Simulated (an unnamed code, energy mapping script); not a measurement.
# MnBr2 monolayer: J from the energies of magnetic orders

How strongly do the moments of MnBr2 monolayer couple under PBEsol+U (1.32 eV)? The plan is to run several orders and fit a Heisenberg model.

Calculated with the unnamed code; PBEsol with U = 1.32 eV on Mn d, ortho-atomic projectors; plane waves, U on orthogonalised atomic orbitals unless named otherwise, collinear spin, no spin–orbit coupling.

## (1) Starting point

The cell holds 3 atoms: 1 Mn and 2 Br. Cell: a = 3.820 Å, b = 3.820 Å, c = 18.095 Å, α = 90.0°, β = 90.0°, γ = 120.0°. It derives from MnBr2. one layer cut from the bulk crystal, unrelaxed, 15 A of vacuum. Vacuum lies along c.

The U corrects the self-interaction that lets semilocal functionals spread d and f electrons too far. Its value here is typed, not computed.

## (2) Which atoms carry moments

One run in the crystal's own cell, under PBEsol with U = 3.2 eV on Mn d, ortho-atomic projectors, shows which elements keep a moment. Transition or f elements with 0.3 μB or more enter the spin model; moments induced on other atoms do not.

Contents of input.yaml:

```yaml
crystal:
  lattice:
    - [3.819999975, 0.0, 0.0]
    - [-1.909999988, 3.308217021, 0.0]
    - [0.0, 0.0, 18.095]
  atoms:
    - { symbol: Mn, position: [0.0, 0.0, 0.5], spin: 4.5 }
    - { symbol: Br, position: [0.666666667, 0.333333333, 0.585521] }
    - { symbol: Br, position: [0.333333333, 0.666666667, 0.414479] }
magnetization:
  spin_polarized: true
kpoints:
  mp_grid: { grid: [8, 8, 1] }
hamiltonian:
  xc: pbesol
  hubbard:
    sites: [{ species: Mn, l: d, u_eff: 3.2 }]
    projectors: ortho-atomic
scf:
  occupations: { method: fermi_dirac, width: 0.05 }
output:
  eigenvalues: true
```

Command:

```bash
> dft run input.yaml --threads 4 --pin off --max-ram 8192MiB --backend cpu --events-out ev --progress --plain --runs-dir out
```

Numbers of over 12 decimals in the logs are rounded to 6 here.

The program printed:

```text
Engine: dft, aarch64-unknown-linux-gnu
Pseudopotentials: kind: paw
Pseudopotential: Mn, paw, valence charge 15, recommended cutoff 420 eV (normal), Mn.paw
Pseudopotential: Br, paw, valence charge 7, recommended cutoff 420 eV (normal), Br.paw
Functional definition: PBEsol
  exchange = pbesol_x
  correlation = pbesol_c
Crystal: 3 atoms, lattice volume = 228.674 Å³
Basis set: ecut = 420 eV, 4429 PW (Γ)
Bands: 21, of which v1, the nominal top of the filled ones, is band 15 counted from 1 (14 counted from 0)
Symmetry: 12 space group operations
Space group: P-3m1 (ITA 164), of the structure as read, at distance tolerance 6.1e-5 Å
Magnetic group: BNS 164.85 (UNI 1315), of the structure as read, at distance tolerance 6.1e-5 Å
k-points: 10 of 64
Non-local potential: Mn, projectors of the file, l = 0: 3, l = 1: 2, l = 2: 3, l = 3: 1
Non-local potential: Br, projectors of the file, l = 0: 2, l = 1: 2, l = 2: 2
PAW form: soft (Blöchl's): semilocal exchange-correlation on the pseudo side does not see the compensation charge
PAW frozen core: Mn, regenerated for the run's functional, and the local potential with it (the file was generated under x = pbe(κ = 0.804, μ = 0.219515), c = pbe(β = 0.066725))
PAW frozen core: Br, regenerated for the run's functional, and the local potential with it (the file was generated under x = pbe(κ = 0.804, μ = 0.219515), c = pbe(β = 0.066725))
PAW one-centre angular grid: Mn, 590 points (default); XC on 64 Gauss nodes
PAW one-centre angular grid: Br, 110 points (default); XC on 64 Gauss nodes
Initial density: superposition of atomic densities (neutral atoms: chi_scale 0, normalization atom)
Starting moments: Σ|m| = 4.5 μB on 1 of 3 sites
Initial wavefunctions: pseudopotential atomic-orbital guess
Functional: x = pbesol(κ = 0.804, μ = 0.123457), c = pbesol(β = 0.046)
iter 1 solved again at ethr=1.53e-3 eV; its pass at ethr=3.10e-3 eV (dr2=4.45e-1 eV) is discarded
SCF iter   1: F=—  HF=-9342.867730 eV  |F-HF|=—  |Δ(HF+E_count)|=         —  Δρ=1.50e-2 (↑1.50e-2 ↓1.06e-2)  dr2=4.25e-1  dr2_m=2.35e-1  M=5.000 μB ∫|m|=5.001 μB  β_m=1.00  ethr=1.53e-3  ⟨swp⟩=1.0  Hψ=3275  notcnv=0
preconditioner: auto → Resta (q_TF=auto, 1.934 Å⁻¹)  ε∞=2.2  [insulator: Δε(μ)=2.683 eV  Ē_g=10.351 eV  σ=0.050 eV  W_gap=1.00  n_scr=28 (ndim 8)  ℏωp=11.3 eV  f_vac=0.632  D(μ)=0.00/eV (n_scr^D=0)  ε∞_Penn≈2.2  vacuum switching on, ρ_ref=7.8e-3 e/Å³]
spin=Collinear: Resta preconditioning applied to the charge; magnetization (m = ρ↑ − ρ↓) channel mixes plain (no charge-response kernel on spin).
SCF iter   2: F=—  HF=-9342.966450 eV  |F-HF|=—  |Δ(HF+E_count)|=   9.87e-2  Δρ=4.58e-3 (↑4.06e-3 ↓4.58e-3)  dr2=1.57e-1  dr2_m=9.60e-4  M=5.000 μB ∫|m|=5.001 μB  β_m=1.00  ethr=1.47e-3  ⟨swp⟩=2.2  Hψ=723  notcnv=0
[...]
SCF iter   9: F=—  HF=-9343.226573 eV  |F-HF|=—  |Δ(HF+E_count)|=   3.50e-3  Δρ=3.33e-5 (↑3.33e-5 ↓9.95e-6)  dr2=1.03e-6  dr2_m=8.92e-7  M=5.000 μB ∫|m|=5.001 μB  β_m=0.68  ethr=1.83e-8  ⟨swp⟩=2.8  Hψ=723  notcnv=0
SCF iter  10: F=—  HF=-9343.226574 eV  |F-HF|=—  |Δ(HF+E_count)|=   1.18e-7  Δρ=1.27e-5 (↑9.11e-6 ↓1.27e-5)  dr2=9.56e-7  dr2_m=4.22e-8  M=5.000 μB ∫|m|=5.001 μB  β_m=0.60  ethr=3.54e-9  ⟨swp⟩=2.1  Hψ=724  notcnv=0
iter 11 met the thresholds in force, and the SCF goes on: an eigenvalue changes by 1.19 meV, over its tolerance of 0.50 meV (output.eigenvalues, Limitations)
SCF iter  11: F=-9343.226573 eV  HF=-9343.226573 eV  |F-HF|=1.23e-8  |Δ(HF+E_count)|=   2.33e-7  Δρ=7.13e-6 (↑7.13e-6 ↓3.27e-6)  dr2=3.95e-8  dr2_m=5.22e-8  M=5.000 μB ∫|m|=5.001 μB  β_m=0.72  ethr=3.45e-10  ⟨swp⟩=3.0  Hψ=1613  notcnv=0
SCF iter  12: F=-9343.226573 eV  HF=-9343.226573 eV  |F-HF|=8.64e-10  |Δ(HF+E_count)|=   1.52e-8  Δρ=1.88e-6 (↑1.88e-6 ↓6.97e-7)  dr2=2.64e-9  dr2_m=3.07e-9  M=5.000 μB ∫|m|=5.001 μB  ethr=1.36e-10  ⟨swp⟩=1.0  Hψ=1140  notcnv=0
SCF 1 converged in 12 iterations: F = -9343.226573 eV  dr2 = 2.64e-9
[...]
SCF converged after 12 iterations
an eigenvalue changed by more than its tolerance at an iteration that met the thresholds in force, so the SCF went on 1 time: the last check found none over its tolerance
Magnetization: 5.0000 μB (17.0000 up, 12.0000 down)
Absolute magnetization: 5.0001 μB (∫|ρ↑−ρ↓|, with the PAW one-centre terms)
Spin contamination: 0.0089 ħ² per cell (⟨S²⟩ above its minimum at these occupations)
Per-site moments (μB) at R_I (Å): [(4.527858, 1.111372), (0.063221, 1.111372), (0.063221, 1.111372)]
Free energy (F): -9343.226573 eV
Harris-Foulkes:  -9343.226573 eV  (|F-HF|=8.64e-10)
Internal energy: -9343.226573 eV  (E = F + TS)
E sigma→0 (E₀):  -9343.226573 eV
Fermi energy:    -1.188576 eV
--- Per-component energies (eV) ---
  E_band       = -619.984123
  E_kinetic    = 563.408172
  E_local      = -13828.782313  (includes V_loc(G=0)·N_el)
  E_nonlocal   = 396.700028
  E_hartree    = 6467.785635
  E_xc         = -631.716788
  E_vxc        = -347.135485  (∫ρ·V_xc dr)
  E_hubbard    = 0.450786  (on-site DFT+U / exact-exchange correction)
  E_vhub       = -7.560403  (the Hubbard potential's part of the band-sum identity)
  E_paw        = -5683.748474  (= ΣΔE_a)
  E_vpaw       = -332.186481  (= ΣTr[D̂ρ^β])
  E_aug_tail   = -0.000010  (compensation charges beyond the density's cutoff)
  E_ewald      = 3372.322200
  E_core_change = 0.354191  (= ΣΔE_core)
  E_smearing   = -0.000000  (= −TS)
  E_closure    = 0.000000  (closes the sum)
  Σ components = -9343.226573   (vs F -9343.226573, Δ=0.00e0)
--- Band table (eV; the first three rows and the last of 20) ---
  k-point 0 ↑: bands = [... 11 lower, -5.5514, -4.2222, -3.6022, -3.6022, -2.6926, -2.6926, 0.9333, 2.2647, ... 2 higher]
  k-point 1 ↑: bands = [... 11 lower, -5.6756, -4.1221, -4.0098, -3.7131, -3.1785, -2.7591, 1.4820, 2.9265, ... 2 higher]
  k-point 2 ↑: bands = [... 11 lower, -5.9321, -4.7427, -4.3158, -4.0490, -3.4930, -2.8471, 2.1911, 3.0958, ... 2 higher]
  k-point 9 ↓: bands = [... 11 lower, -4.4255, 0.9022, 1.1552, 1.1625, 1.3949, 1.5040, 3.5351, 4.7040, ... 2 higher]
Occupation matrices written to <dir>
```

Elapsed: 3 s, on 4 threads of Arm Neoverse V1, shared host; peak memory 0.54 GiB; 8.9 s of CPU time.

The column dr2 measures how far the density is from self-consistency, as an energy; F and HF (Harris–Foulkes) agree once it is small.

Spin moment in the sphere by atom:

| atom | spin moment in the sphere (μB) |
| --- | --- |
| Mn1 | 4.53 |
| Br2 | 0.06 |
| Br3 | 0.06 |

The run ends ferromagnetic; Mn carries the moments.

## (3) A run to fix the orbital filling

A corrected shell can settle in several orbital fillings. One parallel run, with an occupation width a fifth wider than the orders use, therefore is to supply the occupation matrices. All orders start from them.

input.yaml, the sections that differ from step 2:

```yaml
kpoints:
  mp_grid: { grid: [7, 7, 1] }
hamiltonian:
  xc: pbesol
  hubbard:
    sites: [{ species: Mn, l: d, u_eff: 1.32 }]
    projectors: ortho-atomic
scf:
  occupations: { method: fermi_dirac, width: 0.06 }
# crystal, magnetization, output: as in step 2
```

The program printed:

```text
[...]
Crystal: 3 atoms, lattice volume = 228.674 Å³
Basis set: ecut = 420 eV, 4429 PW (Γ)
Bands: 21, of which v1, the nominal top of the filled ones, is band 15 counted from 1 (14 counted from 0)
Symmetry: 12 space group operations
[...]
k-points: 8 of 49
[...]
Starting moments: Σ|m| = 4.5 μB on 1 of 3 sites
[...]
SCF iter  12: F=-9343.515507 eV  HF=-9343.515507 eV  |F-HF|=2.18e-11  |Δ(HF+E_count)|=   3.17e-8  Δρ=9.73e-7 (↑9.73e-7 ↓4.76e-7)  dr2=1.09e-9  dr2_m=9.45e-10  M=5.000 μB ∫|m|=5.001 μB  ethr=5.23e-11  ⟨swp⟩=1.0  Hψ=968  notcnv=0
SCF 1 converged in 12 iterations: F = -9343.515507 eV  dr2 = 1.09e-9
[...]
SCF converged after 12 iterations
[...]
Magnetization: 5.0000 μB (17.0000 up, 12.0000 down)
Absolute magnetization: 5.0001 μB (∫|ρ↑−ρ↓|, with the PAW one-centre terms)
[...]
Per-site moments (μB) at R_I (Å): [(4.466355, 1.111372), (0.088524, 1.111372), (0.088524, 1.111372)]
Free energy (F): -9343.515507 eV
[...]
Internal energy: -9343.515507 eV  (E = F + TS)
E sigma→0 (E₀):  -9343.515507 eV
Fermi energy:    -1.375597 eV
[...]
--- Band table (eV; the first three rows and the last of 16) ---
  k-point 0 ↑: bands = [... 11 lower, -4.7901, -4.2384, -3.6132, -3.6132, -2.4335, -2.4335, 0.9710, 2.3061, ... 2 higher]
  k-point 1 ↑: bands = [... 11 lower, -4.9926, -4.1035, -3.9500, -3.7020, -2.9647, -2.5198, 1.6492, 3.0952, ... 2 higher]
  k-point 2 ↑: bands = [... 11 lower, -5.1328, -4.6002, -4.2497, -4.0504, -3.0976, -2.6007, 2.2265, 3.0875, ... 2 higher]
  k-point 7 ↓: bands = [... 11 lower, -4.4278, 0.2994, 0.4018, 0.5419, 0.8640, 1.0317, 3.6416, 4.8497, ... 2 higher]
Occupation matrices written to <dir>
```

Elapsed: 2.2 s, on 4 threads; peak memory 0.51 GiB.

Read from the output:

| Quantity | Value |
| --- | --- |
| final state | ferromagnetic |
| electrons in the corrected shells | 5.348 e |
| largest moment | 4.466 μB |

## (4) Parallel start in cell A (6 atoms)

Each cell gets its own parallel run on the same mesh, so that most of the mesh error cancels in the differences.

Contents of input.yaml:

```yaml
crystal:
  lattice:
    - [3.819999975, 0.0, 0.0]
    - [-3.819999976, 6.616434042, 0.0]
    - [0.0, 0.0, 18.095]
  atoms:
    - { symbol: Mn, position: [0.0, 0.0, 0.5], spin: 4.5 }
    - { symbol: Mn, position: [0.0, 0.5, 0.5], spin: 4.5 }
    - { symbol: Br, position: [0.666666667, 0.166666666, 0.585521] }
    - { symbol: Br, position: [0.666666667, 0.666666667, 0.585521] }
    - { symbol: Br, position: [0.333333333, 0.333333334, 0.414479] }
    - { symbol: Br, position: [0.333333333, 0.833333333, 0.414479] }
magnetization:
  spin_polarized: true
kpoints:
  mp_grid: { grid: [8, 4, 1] }
hamiltonian:
  xc: pbesol
  hubbard:
    sites:
      - { species: Mn, l: d, u_eff: 1.32 }
      - { site: 0, l: d, u_eff: 1.32, starting_ns: [{ spin: up, occupation_matrix: mn1_major }, { spin: down, occupation_matrix: mn1_minor }] }
      - { site: 1, l: d, u_eff: 1.32, starting_ns: [{ spin: up, occupation_matrix: mn1_major }, { spin: down, occupation_matrix: mn1_minor }] }
    projectors: ortho-atomic
    occupation_matrices:
      mn1_major:
        matrix:
          - [0.998, 0.0, 0.0, 0.0, 0.0]
          - [0.0, 0.997, 0.0, 0.0, 0.001]
          - [0.0, 0.0, 0.997, 0.001, 0.0]
          - [0.0, 0.0, 0.001, 0.997, 0.0]
          - [0.0, 0.001, 0.0, 0.0, 0.997]
      mn1_minor:
        matrix:
          - [0.028, 0.0, 0.0, 0.0, 0.0]
          - [0.0, 0.1, 0.0, 0.0, -0.051]
          - [0.0, 0.0, 0.1, -0.051, 0.0]
          - [0.0, 0.0, -0.051, 0.067, 0.0]
          - [0.0, -0.051, 0.0, 0.0, 0.067]
scf:
  occupations: { method: fermi_dirac, width: 0.05 }
output:
  eigenvalues: true
  write_density: true
  write_potential: true
  elf: true
  volumetric_format: npy
```

The program printed:

```text
[...]
Crystal: 6 atoms, lattice volume = 457.347 Å³
Basis set: ecut = 420 eV, 8903 PW (Γ)
Bands: 41, of which v1, the nominal top of the filled ones, is band 29 counted from 1 (28 counted from 0)
Symmetry: 8 space group operations
[...]
k-points: 13 of 32
[...]
Starting moments: Σ|m| = 9 μB on 2 of 6 sites
[...]
SCF iter  13: F=-18687.031270 eV  HF=-18687.031270 eV  |F-HF|=8.73e-11  |Δ(HF+E_count)|=  1.06e-10  Δρ=9.61e-8 (↑8.17e-8 ↓9.61e-8)  dr2=1.86e-10  dr2_m=5.56e-12  M=10.000 μB ∫|m|=10.002 μB  ethr=1.44e-11  ⟨swp⟩=1.0  Hψ=2603  notcnv=0
SCF 1 converged in 13 iterations: F = -18687.031270 eV  dr2 = 1.86e-10
[...]
WARN: The output density's exchange-correlation potential varies sharply where the density is thin. Do not read a vacuum level from v_tot or v_xc, or from such a field of the output density. On a cell that repeats whose density bears no net charge and no dipole along the vacuum's axis use v_es (v_loc + v_h of the components); under efield.dipole_correction with no amplitude use v_es + v_field, which holds any externa [...]
SCF converged after 13 iterations
[...]
Magnetization: 10.0000 μB (34.0000 up, 24.0000 down)
Absolute magnetization: 10.0002 μB (∫|ρ↑−ρ↓|, with the PAW one-centre terms)
[...]
Per-site moments (μB) at R_I (Å): [(4.466336, 1.111372), (4.466336, 1.111372), (0.088523, 1.111372), (0.088523, 1.111372), (0.088523, 1.111372), (0.088523, 1.111372)]
Free energy (F): -18687.031270 eV
[...]
Internal energy: -18687.031270 eV  (E = F + TS)
E sigma→0 (E₀):  -18687.031270 eV
Fermi energy:    -1.376831 eV
[...]
--- Specified on-site occupations, and those of the state reported ---
  electrons in the specified blocks: 10.6960 specified, 10.6951 found
  site 1 (l=d) ↑: largest change of an orbital's occupation 0.0005; electrons 4.9860 specified, 4.9866 found; spectral distance 0.0006
[...]
site 1 (l=d) ↓: largest change of an orbital's occupation 0.0005; electrons 0.3620 specified, 0.3609 found; spectral distance 0.0008
[...]
--- Band table (eV; the first three rows and the last of 26) ---
  k-point 0 ↑: bands = [... 25 lower, -4.7863, -4.6643, -4.2385, -3.6133, -3.6133, -2.7578, -2.6044, -2.4336, ... 8 higher]
  k-point 1 ↑: bands = [... 25 lower, -4.4540, -4.3577, -4.1209, -3.8934, -3.6786, -2.8937, -2.8730, -2.6072, ... 8 higher]
  k-point 2 ↑: bands = [... 25 lower, -4.3941, -4.1832, -4.1832, -3.9396, -3.9396, -3.1623, -3.1623, -2.5904, ... 8 higher]
  k-point 12 ↓: bands = [... 25 lower, 0.2500, 0.3339, 0.3339, 0.5534, 0.5534, 0.8404, 0.8404, 1.0593, ... 8 higher]
Occupation matrices written to <dir>
```

Wall time 16 s (4 threads); peak memory 1.2 GiB.

Spin moment in the sphere by atom:

| atom | spin moment in the sphere (μB) |
| --- | --- |
| Mn1 | 4.47 |
| Mn2 | 4.47 |
| Br3 | 0.09 |
| Br4 | 0.09 |
| Br5 | 0.09 |
| Br6 | 0.09 |

The run ends ferromagnetic.

Spin density in the cb plane at fractional x = 0.000, with atoms of Mn within 0.2 Å of it.

Values in e/Å³, 10 rows by 16 columns, each cell a mean:
```
0.0 0.0 0.0 0.0 0.0 0.0 0.0 0.9 1.4 0.0 0.0 0.0 0.0 0.0 0.0 0.0
0.0 0.0 0.0 0.0 0.0 0.0 0.0 0.0 0.1 0.0 0.0 0.0 0.0 0.0 0.0 0.0
0.0 0.0 0.0 0.0 0.0 0.0 0.0 0.0 0.0 0.0 0.0 0.0 0.0 0.0 0.0 0.0
0.0 0.0 0.0 0.0 0.0 0.0 0.0 0.1 0.1 0.0 0.0 0.0 0.0 0.0 0.0 0.0
0.0 0.0 0.0 0.0 0.0 0.0 0.0 1.4 2.3 0.0 0.0 0.0 0.0 0.0 0.0 0.0
0.0 0.0 0.0 0.0 0.0 0.0 0.0 0.9 1.4 0.0 0.0 0.0 0.0 0.0 0.0 0.0
0.0 0.0 0.0 0.0 0.0 0.0 0.0 0.0 0.1 0.0 0.0 0.0 0.0 0.0 0.0 0.0
0.0 0.0 0.0 0.0 0.0 0.0 0.0 0.0 0.0 0.0 0.0 0.0 0.0 0.0 0.0 0.0
0.0 0.0 0.0 0.0 0.0 0.0 0.0 0.1 0.1 0.0 0.0 0.0 0.0 0.0 0.0 0.0
0.0 0.0 0.0 0.0 0.0 0.0 0.0 1.4 2.3 0.0 0.0 0.0 0.0 0.0 0.0 0.0
```
Columns run along c (18.1 Å), rows up along b (7.6 Å). Atoms in or near the plane, at fractional coordinates: Mn at (0.50, 0.00), Mn at (0.50, 0.50).

ELF in the cb plane at fractional x = 0.000, with atoms of Mn within 0.2 Å of it. It is the smooth field of the valence electrons, not physical close to the nuclei.

Ten even steps from '0' (0.00) to '9' (0.85), each cell a mean:
```
00000000000000000011389621000000000000000000
00000000000000001232134212221000000000000000
00000000000000135675311246764100000000000000
00000000000000257898521378986310000000000000
00000000000001358998621479987410000000000000
00000000000000247887411268875310000000000000
00000000000000013453112124542100000000000000
00000000000000000111256411100000000000000000
00000000000000000001499721000000000000000000
00000000000000000011389621000000000000000000
00000000000000001222134212221000000000000000
00000000000000135675211246764100000000000000
00000000000000257898521378986310000000000000
00000000000001358998621479987410000000000000
00000000000000246887411268875310000000000000
00000000000000013453212124542100000000000000
00000000000000000111256411100000000000000000
00000000000000000001499721000000000000000000
```
Columns run along c (18.1 Å), rows up along b (7.6 Å). Atoms in or near the plane, at fractional coordinates: Mn at (0.50, 0.00), Mn at (0.50, 0.50).

(Continued in part 2 of 3.)

[Logs and program files are shortened in this print: banners, set-up blocks, solver, clock and traceback lines can be left out without a mark of their own.]

[Logs are printed without paths, hosts, clocks, repeated set-up lines and the standing remarks that a program may print on its own settings, such as how far it seeks lower states.]

[Hosts, paths, dates, database ids (printed as entryN), source tags and the programs' standing remarks are cut or masked in the printed files.]

[Where a cell is said to come from a database of computed structures, the database is the Materials Project.]
